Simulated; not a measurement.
# KNiF3 (cubic perovskite) (Pm-3m): Hubbard U and Hund's J by constrained RPA

Wanted: the parameters of a Hubbard-Kanamori model for KNiF3 (cubic perovskite) (Pm-3m).

Method: non-magnetic LDA, then constrained RPA, plane waves, PAW.

**1. The starting structure**

The structure is cubic, space group Pm-3m (No. 221). The conventional cell has a = 3.875 Å, b = 3.875 Å, c = 3.875 Å, α = 90.00°, β = 90.00°, γ = 90.00°. Nearest to K lie 12 F at 2.74 Å. Nearest to Ni lie 6 F at 1.94 Å. F has 2 Ni at 1.94 Å and 4 K at 2.74 Å nearest. Farther neighbours and most contacts between anions are not listed.

The structure was relaxed with LDA. The structure type comes from a generator and need not be one that this composition takes. The structure was generated from a model, not taken from a measurement. The runs that relaxed it are not among those shown. The program's search for lower electronic states was switched off, so nothing shows that the state found is the lowest. The default PAW set here is soft_2. Its files were made with PBE.

**2. LDA bands and orbital weights**

This step: DFT, LDA, plane waves, PAW.

Contents of input.yaml:

```yaml
crystal:
  lattice:
    - [0.0, -3.87496653, 0.0]
    - [0.0, 0.0, 3.87496653]
    - [-3.87496653, 0.0, 0.0]
  atoms:
    - { symbol: K, position: [0.0, 0.0, 0.0] }
    - { symbol: Ni, position: [0.5, 0.5, 0.5] }
    - { symbol: F, position: [0.5, 0.5, 0.0] }
    - { symbol: F, position: [0.5, 0.0, 0.5] }
    - { symbol: F, position: [0.0, 0.5, 0.5] }
kpoints:
  mp_grid: { grid: [6, 6, 6] }
  band_path:
    path:
      - [[0.0, 0.0, 0.0], [0.0, 0.5, 0.0], [0.5, 0.5, 0.0], [0.0, 0.0, 0.0], [0.5, 0.5, 0.5], [0.0, 0.5, 0.0]]
      - [[0.5, 0.5, 0.5], [0.5, 0.5, 0.0]]
    npoints: 10
hamiltonian:
  xc: lda
scf:
  occupations: { method: gaussian, width: 0.08 }
  n_extra_bands: 19
  max_iter: 150
  lower_state_search: "off"
output:
  eigenvalues: true
  forces: true
  stress: true
  fatbands: true
  write_density: true
  write_potential: true
  elf: true
  volumetric_format: npy
```

Command:

```console
> dft run input.yaml --threads 4 --pin off --max-ram 9216MiB --backend cpu --events-out ev --progress --plain --runs-dir out
```

Numbers of over 12 decimals in the logs are rounded to 6 here.

Log:

```text
scf.n_extra_bands = 19 over 24 filled bands (N_el = 48.0): the run solves 43 bands
Engine: dft, x86_64-unknown-linux-gnu
Pseudopotentials: kind: paw
Pseudopotential: K, paw, valence charge 9, recommended cutoff 420 eV (normal), K.paw
Pseudopotential: Ni, paw, valence charge 18, recommended cutoff 420 eV (normal), Ni.paw
Pseudopotential: F, paw, valence charge 7, recommended cutoff 420 eV (normal), F.paw
Functional definition: SPW92
  exchange = slater_x
  correlation = pw_c
Crystal: 5 atoms, lattice volume = 58.184 Å³
Basis set: ecut = 420 eV, 1141 PW (Γ)
Bands: 43, of which v1, the nominal top of the filled ones, is band 24 counted from 1 (23 counted from 0)
Symmetry: 48 space group operations
Space group: Pm-3m (ITA 221), of the structure as read, at distance tolerance 3.9e-5 Å
k-points: 20 of 216
Non-local potential: K, projectors of the file, l = 0: 3, l = 1: 2, l = 2: 2
Non-local potential: Ni, projectors of the file, l = 0: 3, l = 1: 2, l = 2: 3, l = 3: 1
Non-local potential: F, projectors of the file, l = 0: 2, l = 1: 2, l = 2: 1
PAW form: soft (Blöchl's): semilocal exchange-correlation on the pseudo side does not see the compensation charge
PAW frozen core: K, regenerated for the run's functional, and the local potential with it (the file was generated under x = pbe(κ = 0.804, μ = 0.219515), c = pbe(β = 0.066725))
PAW frozen core: Ni, regenerated for the run's functional, and the local potential with it (the file was generated under x = pbe(κ = 0.804, μ = 0.219515), c = pbe(β = 0.066725))
PAW frozen core: F, regenerated for the run's functional, and the local potential with it (the file was generated under x = pbe(κ = 0.804, μ = 0.219515), c = pbe(β = 0.066725))
PAW one-centre angular grid: K, 110 points (default); XC on 64 Gauss nodes
PAW one-centre angular grid: Ni, 590 points (default); XC on 64 Gauss nodes
PAW one-centre angular grid: F, 110 points (default); XC on 64 Gauss nodes
Initial density: superposition of atomic densities (neutral atoms: chi_scale 0, normalization atom), corrected by the library's trained network
Initial wavefunctions: pseudopotential atomic-orbital guess
Functional: x = slater, c = lda
SCF iter   1: F=—  HF=-9653.242667 eV  |F-HF|=—  |Δ(HF+E_count)|=         —  Δρ=2.36e-2  dr2=1.95e-1  ethr=1.77e-3  ⟨swp⟩=5.5  Hψ=3778  notcnv=0  defer=155
preconditioner: auto → LDOS  [insulator: Δε(μ)=0.138 eV  Ē_g=22.511 eV  σ=0.080 eV  W_gap=0.63  n_scr=18 (ndim 8)  ℏωp=30.8 eV  f_vac=0.045  D(μ)=1.60/eV (n_scr^D=6)  ε∞_Penn≈2.9  β→1.0]
SCF iter   2: F=—  HF=-9653.311552 eV  |F-HF|=—  |Δ(HF+E_count)|=   6.89e-2  Δρ=3.51e-2  dr2=3.65e-1  ethr=4.07e-4  ⟨swp⟩=2.4  Hψ=1648  notcnv=0  defer=240
SCF iter   3: F=—  HF=-9653.185536 eV  |F-HF|=—  |Δ(HF+E_count)|=   1.26e-1  Δρ=9.02e-3  dr2=2.30e-2  ethr=4.07e-4  ⟨swp⟩=2.0  Hψ=1109  notcnv=0  defer=240
SCF iter   4: F=—  HF=-9653.177149 eV  |F-HF|=—  |Δ(HF+E_count)|=   8.39e-3  Δρ=2.63e-4  dr2=2.97e-5  ethr=4.79e-5  ⟨swp⟩=2.0  Hψ=1122  notcnv=0  defer=240
SCF iter   5: F=—  HF=-9653.177156 eV  |F-HF|=—  |Δ(HF+E_count)|=   6.96e-6  Δρ=1.30e-4  dr2=5.58e-6  ethr=6.18e-8  ⟨swp⟩=2.0  Hψ=1257  notcnv=0  defer=240
SCF iter   6: F=—  HF=-9653.177155 eV  |F-HF|=—  |Δ(HF+E_count)|=   1.13e-6  Δρ=2.58e-5  dr2=3.18e-7  ethr=1.16e-8  ⟨swp⟩=2.1  Hψ=735  notcnv=0  defer=240
SCF iter   7: F=-9653.177155 eV  HF=-9653.177155 eV  |F-HF|=7.67e-8  |Δ(HF+E_count)|=   9.42e-8  Δρ=1.35e-5  dr2=8.25e-8  ethr=2.08e-10  ⟨swp⟩=14.2  Hψ=6412  notcnv=0
SCF 1 converged in 7 iterations: F = -9653.177155 eV  dr2 = 8.25e-8
  greatest PAW one-centre occupation: 1.002 electrons in one spin orbital (limit 2), on the Ni atom at site 1 (counted from 0), in its partial waves of l = 1
NSCF: frozen V_eff on 62 k-points
SCF converged after 7 iterations
Free energy (F): -9653.177155 eV
Harris-Foulkes:  -9653.177155 eV  (|F-HF|=7.67e-8)
Internal energy: -9653.172080 eV  (E = F + TS)
E sigma→0 (E₀):  -9653.174618 eV
Entropy (-TS):   -0.005075 eV (-1.015 meV/atom)
Fermi energy:    8.098914 eV
--- Per-component energies (eV) ---
  E_band       = -574.384804
  E_kinetic    = 1150.935038
  E_local      = -6958.817298  (includes V_loc(G=0)·N_el)
  E_nonlocal   = 890.910019
  E_hartree    = 2840.535032
  E_xc         = -450.470828
  E_vxc        = -574.523839  (∫ρ·V_xc dr)
  E_paw        = -2872.411634  (= ΣΔE_a)
  E_vpaw       = -763.984787  (= ΣTr[D̂ρ^β])
  E_aug_tail   = 0.006208  (compensation charges beyond the density's cutoff)
  E_ewald      = -4254.889992
  E_core_change = 1.031376  (= ΣΔE_core)
  E_smearing   = -0.005075  (= −TS)
  E_closure    = -0.000000  (closes the sum)
  Σ components = -9653.177155   (vs F -9653.177155, Δ=0.00e0)
--- Forces (eV/Å), atoms counted from 1 ---
  atom   1  K      0.00000000     0.00000000    -0.00000000
  atom   2  Ni    -0.00000000     0.00000000    -0.00000000
  atom   3  F     -0.00000000     0.00000000     0.00000000
  atom   4  F     -0.00000000     0.00000000     0.00000000
  atom   5  F     -0.00000000     0.00000000     0.00000000
  max |Σ_I F_I| component: 1.19e-28 eV/Å
--- Stress (GPa, compression-positive) ---
       -0.001626       0.000000       0.000000
        0.000000      -0.001626       0.000000
       -0.000000       0.000000      -0.001626
  P = ⅓ Tr σ = -0.0016 GPa (-0.016 kbar)
--- Band table (eV; the first three rows and the last of 20) ---
  k-point 0: bands = [... 20 lower, 6.6496, 6.6496, 6.6496, 7.1238, 7.1238, 11.6270, 14.4739, 14.4739, ... 15 higher]
  k-point 1: bands = [... 20 lower, 6.6557, 6.8424, 6.8424, 7.1245, 7.4941, 12.1637, 14.7420, 14.8136, ... 15 higher]
  k-point 2: bands = [... 20 lower, 6.6678, 7.1260, 7.1843, 7.1843, 8.0208, 13.4927, 15.3067, 15.3890, ... 15 higher]
  k-point 19: bands = [... 20 lower, 7.6678, 7.6678, 7.6678, 9.4425, 9.4425, 14.9497, 14.9497, 14.9497, ... 15 higher]
```

Run time: 8.3 s. Hardware: 4 threads of Intel Xeon Platinum 8259CL at 2.50GHz (Skylake/Cascade Lake), shared host; peak memory 0.45 GiB; 17 s of CPU time.

Reading the cycles: dr2 is the Hartree energy of the density residual (eV), the measure of convergence; HF is the Harris–Foulkes estimate of the energy, which meets the free energy F at convergence.

This step gave:

- pressure: -0.001626 GPa

Electronic bands along the path, in eV, zero at the Fermi level:

```csv
point,band 21,band 22,band 23,band 24,band 25,band 26,band 27,band 28
Γ,-1.45,-1.45,-1.45,-0.98,-0.98,3.53,6.38,6.38
halfway,-1.44,-1.08,-1.08,-0.97,-0.32,4.67,6.92,7.05
X,-1.43,-0.97,-0.76,-0.76,0.12,6.70,6.91,7.51
halfway,-1.07,-0.76,-0.64,-0.63,0.71,7.17,7.41,8.15
M,-0.76,-0.76,-0.54,-0.46,1.34,7.40,8.27,9.34
halfway,-1.09,-1.06,-0.87,-0.68,0.20,5.51,7.37,7.74
Γ,-1.45,-1.45,-1.45,-0.98,-0.98,3.53,6.38,6.38
halfway,-0.88,-0.84,-0.84,0.19,0.19,6.05,7.91,7.91
R,-0.43,-0.43,-0.43,1.34,1.34,6.85,6.85,6.85
halfway,-0.85,-0.63,-0.61,0.17,0.85,7.17,7.58,8.17
X,-1.43,-0.97,-0.76,-0.76,0.12,6.70,6.91,7.51
jump to R,-0.43,-0.43,-0.43,1.34,1.34,6.85,6.85,6.85
halfway,-0.61,-0.61,-0.45,0.46,1.34,7.14,7.67,7.67
M,-0.76,-0.76,-0.54,-0.46,1.34,7.40,8.27,9.34
```

Of the projections kept (Ni 3d, F 2p), the largest for each band there; the rest of the weight can lie on other orbitals:

```csv
point,band 21,band 22,band 23,band 24,band 25,band 26,band 27,band 28
Γ,Ni 3d 0.99,Ni 3d 0.99,Ni 3d 0.99,Ni 3d 0.96,Ni 3d 0.96,-,-,-
X,Ni 3d 0.99,Ni 3d 0.96,Ni 3d 0.87,Ni 3d 0.87,Ni 3d 0.78,F 2p 0.08,F 2p 0.11,F 2p 0.01
M,Ni 3d 0.87,Ni 3d 0.87,Ni 3d 0.88,Ni 3d 0.87,Ni 3d 0.68,F 2p 0.10,F 2p 0.02,F 2p 0.01
Γ,Ni 3d 0.99,Ni 3d 0.99,Ni 3d 0.99,Ni 3d 0.96,Ni 3d 0.96,-,-,-
R,Ni 3d 0.86,Ni 3d 0.86,Ni 3d 0.86,Ni 3d 0.68,Ni 3d 0.68,-,-,-
X,Ni 3d 0.99,Ni 3d 0.96,Ni 3d 0.87,Ni 3d 0.87,Ni 3d 0.78,F 2p 0.08,F 2p 0.11,F 2p 0.01
```

Electrostatic potential energy in the ac plane at fractional y = 0.500, with atoms of Ni and F within 0.2 Å of it. With pseudopotentials it is smooth inside the atoms' cores, unlike the true potential.

Ten even steps from '0' (-57 eV) to '9' (12 eV), each cell a mean:
```
99999532379999
99999865699999
99999988999999
99999866789999
46898421268985
23686200037853
23686100037842
34897310158964
78998754579998
99999988899999
99999976899999
99999633479999
99999522369999
```
Columns run along a (3.9 Å; values clipped at the 3rd and 97th percentile), rows up along c (3.9 Å). Atoms in or near the plane, at fractional coordinates: Ni at (0.50, 0.50), F at (0.50, 0.00), F at (0.00, 0.50).

ELF in the ac plane at fractional y = 0.500, with atoms of Ni and F within 0.2 Å of it. It is the smooth field of the valence electrons, not physical close to the nuclei.

Ten even steps from '0' (0.01) to '9' (0.81), each cell a mean:
```
00038987997200
00015899974100
43101234320013
87410111110158
99721333321389
78831367521598
68831368621597
99821345421499
99511121211279
64101122210025
10003678752001
00037998996200
00048975898300
```
Columns run along a (3.9 Å), rows up along c (3.9 Å). Atoms in or near the plane, at fractional coordinates: Ni at (0.50, 0.50), F at (0.50, 0.00), F at (0.00, 0.50).

**3. Constrained RPA: Ni d, bands v4 to c1, 4×4×4 mesh, medium accuracy**

Constrained RPA screens the interaction with every transition except those inside the target bands, which a later many-body model would treat itself.

This step: constrained RPA on LDA, plane waves, PAW.

input.yaml, the sections that differ from step 2:

```yaml
kpoints:
  mp_grid: { grid: [6, 6, 6] }
output:
  crpa:
    kmesh: [4, 4, 4]
    target_bands: [v4, c1]
    projections: [{ species: Ni, l: d, shell: 3 }]
  local_orbitals:
    kmesh: [8, 8, 8]
    orbitals: [{ species: Ni, l: d, shell: 3 }]
    window: { bands: [v4, c1] }
    seedname: lo
# crystal, hamiltonian, scf: as in step 2
```

Log:

```text
[...]
Crystal: 5 atoms, lattice volume = 58.184 Å³
Basis set: ecut = 420 eV, 1141 PW (Γ)
Bands: 43, of which v1, the nominal top of the filled ones, is band 24 counted from 1 (23 counted from 0)
Symmetry: 48 space group operations
[...]
k-points: 20 of 216
[...]
SCF iter   1: F=—  HF=-9653.242669 eV  |F-HF|=—  |Δ(HF+E_count)|=         —  Δρ=2.36e-2  dr2=1.95e-1  ethr=1.77e-3  ⟨swp⟩=5.5  Hψ=3778  notcnv=0  defer=155
[...]
SCF iter   7: F=-9653.177155 eV  HF=-9653.177155 eV  |F-HF|=7.80e-8  |Δ(HF+E_count)|=   9.43e-8  Δρ=1.36e-5  dr2=8.39e-8  ethr=2.08e-10  ⟨swp⟩=9.3  Hψ=4080  notcnv=0
SCF 1 converged in 7 iterations: F = -9653.177155 eV  dr2 = 8.39e-8
[...]
NSCF: frozen V_eff on 38 k-points
[...]
cRPA screening: q 1/64
cRPA screening: q 2/64
cRPA screening: q 8/64 (q-point 3)
cRPA screening: q 11/64 (q-point 6)
cRPA screening: q 23/64 (q-point 7)
cRPA screening: q 35/64 (q-point 11)
cRPA screening: q 38/64 (q-point 22)
cRPA screening: q 46/64 (q-point 23)
cRPA screening: q 58/64 (q-point 27)
cRPA screening: q 64/64 (q-point 43)
SCF converged after 7 iterations
Free energy (F): -9653.177155 eV
[...]
Internal energy: -9653.172080 eV  (E = F + TS)
E sigma→0 (E₀):  -9653.174618 eV
Entropy (-TS):   -0.005075 eV (-1.015 meV/atom)
Fermi energy:    8.098914 eV
[...]
--- Band table (eV; the first three rows and the last of 20) ---
  k-point 0: bands = [... 20 lower, 6.6496, 6.6496, 6.6496, 7.1238, 7.1238, 11.6270, 14.4739, 14.4739, ... 15 higher]
  k-point 1: bands = [... 20 lower, 6.6557, 6.8424, 6.8424, 7.1245, 7.4941, 12.1637, 14.7420, 14.8136, ... 15 higher]
  k-point 2: bands = [... 20 lower, 6.6678, 7.1260, 7.1842, 7.1842, 8.0208, 13.4927, 15.3067, 15.3890, ... 15 higher]
  k-point 19: bands = [... 20 lower, 7.6678, 7.6678, 7.6678, 9.4425, 9.4425, 14.9497, 14.9497, 14.9497, ... 15 higher]
--- cRPA (band scheme, projected local orbitals): target bands 21..25 (1-based), 5 Wannier function(s), 4×4×4 mesh, 50 bands' worth read of 55 solved, ecut_chi 136.0 eV, v(q+G=0) probe_charge, pair densities all_electron ---
  bands read: the sum over 50 bands ends inside a degenerate multiplet in 1 slot, whose members it reads at an even weight; the widest, k=42: bands 49 to 51 (counted from 1) at 2/3 each
  χ-basis size per q: N_G = 203..228
  window electrons = 8.0000, filled by tetrahedron_uncorrected; constrained ε̄⁻¹(q = 0, 0) head = 0.422019; min gauge Gram eig = 0.6774
  Kanamori averages over each shell's own Wannier functions (sites counted from 0, functions from 1):
    Site 1, 3D, 5 of 5 d orbitals (Wannier functions 1, 2, 3, 4, 5; wannier90's mr 1, 2, 3, 4, 5):
      screened: U = 8.2305 eV, U' = 6.9309 eV, J = 0.6487 eV
      screened d-shell averages: U_bar = F0 = 7.1908 eV, J_bar = 0.9086 eV
      screened, to within: U = 2.8e-2 eV, U' = 2.8e-2 eV, J = 1.1e-3 eV
      screened d-shell averages, to within: U_bar = 2.6e-2 eV, J_bar = 1.6e-3 eV
      bare: V = 23.2728 eV, V' = 21.6645 eV, J = 0.7809 eV
      bare d-shell averages: V_bar = F0 = 21.9861 eV, J_bar = 1.1026 eV
  Hermiticity witness max|P − P†| over intra, direct and exchange elements: 2.31e-14 eV (screened), 7.11e-15 eV (bare)
  Reality witness max|Im| over intra, direct and exchange elements: 1.98e-18 eV (screened), 7.99e-19 eV (bare)
```

Elapsed: 83 s, on 4 threads; peak memory 0.62 GiB; 4.8 min of CPU time.

This step gave:

* U: 8.231 eV
* U prime (inter-orbital): 6.931 eV
* J: 0.6487 eV
* bare V: 23.27 eV
* bare J: 0.7809 eV
* stated bound on U: 0.02764 eV
* U over bare V: 0.3537
* electrons in the window: 8.000
* head of the constrained inverse dielectric matrix: 0.4220
* least eigenvalue of the projection's overlap: 0.6774
* target functions: 5
* bands in the sums: 50
* r.m.s. miss of the model bands: 1.05e-4 eV
* width of the target bands: 2.793 eV
* weight of the projected orbitals in the window: 0.8658

On the Ni d shell, screening brings the on-site interaction from 23.3 eV down to U = 8.23 eV.

Kanamori averages over each shell's functions. Crpa shells, by row:

```csv
site,element,shell,orbitals,U (eV),U' (eV),J (eV),bare V (eV),bare V' (eV),bare J (eV),bound on U (eV)
2,Ni,3D,5,8.23,6.931,0.6487,23.27,21.66,0.7809,0.02764
```

Density-density elements U_iijj, eV. U matrix, by row:

```csv
orbital,Ni2 dz2,Ni2 dxz,Ni2 dyz,Ni2 dx2-y2,Ni2 dxy
Ni2 dz2,7.971,7.152,7.152,6.455,6.626
Ni2 dxz,7.152,8.403,6.999,6.801,6.999
Ni2 dyz,7.152,6.999,8.403,6.801,6.999
Ni2 dx2-y2,6.455,6.801,6.801,7.971,7.327
Ni2 dxy,6.626,6.999,6.999,7.327,8.403
```

Exchange elements U_ijji, eV. J matrix, by row:

```csv
orbital,Ni2 dz2,Ni2 dxz,Ni2 dyz,Ni2 dx2-y2,Ni2 dxy
Ni2 dz2,-,0.512,0.512,0.758,0.778
Ni2 dxz,0.512,-,0.708,0.689,0.708
Ni2 dyz,0.512,0.708,-,0.689,0.708
Ni2 dx2-y2,0.758,0.689,0.689,-,0.424
Ni2 dxy,0.778,0.708,0.708,0.424,-
```

Projected local orbitals of the target window. Electronic bands along the path, in eV, zero at the Fermi level; # counts the bands kept:

```csv
point,#1,#2,#3,#4,#5
Γ,-1.45,-1.45,-1.45,-0.98,-0.98
halfway,-1.44,-1.08,-1.08,-0.97,-0.32
X,-1.43,-0.97,-0.76,-0.76,0.12
halfway,-1.07,-0.76,-0.64,-0.63,0.71
M,-0.76,-0.76,-0.54,-0.46,1.34
halfway,-1.09,-1.06,-0.87,-0.68,0.20
Γ,-1.45,-1.45,-1.45,-0.98,-0.98
halfway,-0.88,-0.84,-0.84,0.19,0.19
R,-0.43,-0.43,-0.43,1.34,1.34
halfway,-0.85,-0.63,-0.61,0.17,0.85
X,-1.43,-0.97,-0.76,-0.76,0.12
jump to R,-0.43,-0.43,-0.43,1.34,1.34
halfway,-0.61,-0.61,-0.45,0.46,1.34
M,-0.76,-0.76,-0.54,-0.46,1.34
```

The same for Kohn-Sham, solved directly:

```csv
point,#1,#2,#3,#4,#5
Γ,-1.45,-1.45,-1.45,-0.98,-0.98
X,-1.43,-0.97,-0.76,-0.76,0.12
M,-0.76,-0.76,-0.54,-0.46,1.34
Γ,-1.45,-1.45,-1.45,-0.98,-0.98
R,-0.43,-0.43,-0.43,1.34,1.34
X,-1.43,-0.97,-0.76,-0.76,0.12
R,-0.43,-0.43,-0.43,1.34,1.34
M,-0.76,-0.76,-0.54,-0.46,1.34
```

The first set of electronic bands as a text plot (rows in eV):

```
    1.3 |              **                    *****        *******
    1.2 |             *  *                        *
    1.1 |            *                      *    * *
    0.9 |           *                                      *
    0.8 |                 *                *      * *
    0.7 |                                            *      *
    0.6 |                  **
    0.5 |          *                     **        *  *      *
    0.4 |         *
    0.2 |                    *          *              *
    0.1 |      ***                                  *   **
    0.0 |     *
   -0.1 |    *                *        *                      *
   -0.2 |                                            *
   -0.3 |   *                                                  *
   -0.5 |             ***      *     **     *******   *   *******
   -0.6 |           *********              *      ***       **
   -0.7 |  *      **       ***  *   *    **        * ***      ***
   -0.8 | *    ***********    **        *           *   **
   -0.9 |*********  **    ****  ****    *               **
   -1.0 |   *                **        *             *
   -1.2 |          *          **     **               *
   -1.3 |  *      *            **   *                  *
   -1.4 |*********              ****                    **
         Γ      X      M          Γ            R        X|R     M
```

Onsite levels, by row:

```csv
orbital,level less Fermi level (eV)
Ni2 dz2,0.1092
Ni2 dxz,-0.8486
Ni2 dyz,-0.8486
Ni2 dx2-y2,0.1092
Ni2 dxy,-0.8486
```

Largest distinct elements between sites. Hoppings, by row:

```csv
from,to,cell,distance (Å),t (eV)
Ni2 dz2,Ni2 dz2,0 -1 0,3.875,-0.381
Ni2 dx2-y2,Ni2 dx2-y2,0 0 -1,3.875,-0.2862
Ni2 dz2,Ni2 dx2-y2,0 0 1,3.875,0.1641
Ni2 dyz,Ni2 dyz,-1 0 0,3.875,-0.1192
Ni2 dz2,Ni2 dz2,-1 0 0,3.875,-0.0967
Ni2 dx2-y2,Ni2 dx2-y2,-1 0 -1,5.48,0.0369
Ni2 dz2,Ni2 dz2,-1 -1 0,5.48,0.0244
Ni2 dz2,Ni2 dz2,0 2 0,7.75,-0.0243
Ni2 dyz,Ni2 dyz,-1 1 0,5.48,-0.0228
Ni2 dx2-y2,Ni2 dz2,1 1 0,5.48,0.0216
Ni2 dx2-y2,Ni2 dx2-y2,2 0 0,7.75,-0.0182
Ni2 dz2,Ni2 dxy,-1 0 1,5.48,0.0131
```

(Part 1 of 2 ends here.)

[Paths, hosts, dates, memory and timing lines, banners, echoed tables and standing remarks are left out of the program output.]

[Logs are printed without paths, hosts, clocks, repeated set-up lines and the standing remarks that a program may print on its own settings, such as how far it seeks lower states.]

[Runs of the session that timed out or met a known fault of the program may be left out.]

[Hosts, paths, dates, database ids (printed as entryN), source tags and the programs' standing remarks are cut or masked in the printed files.]
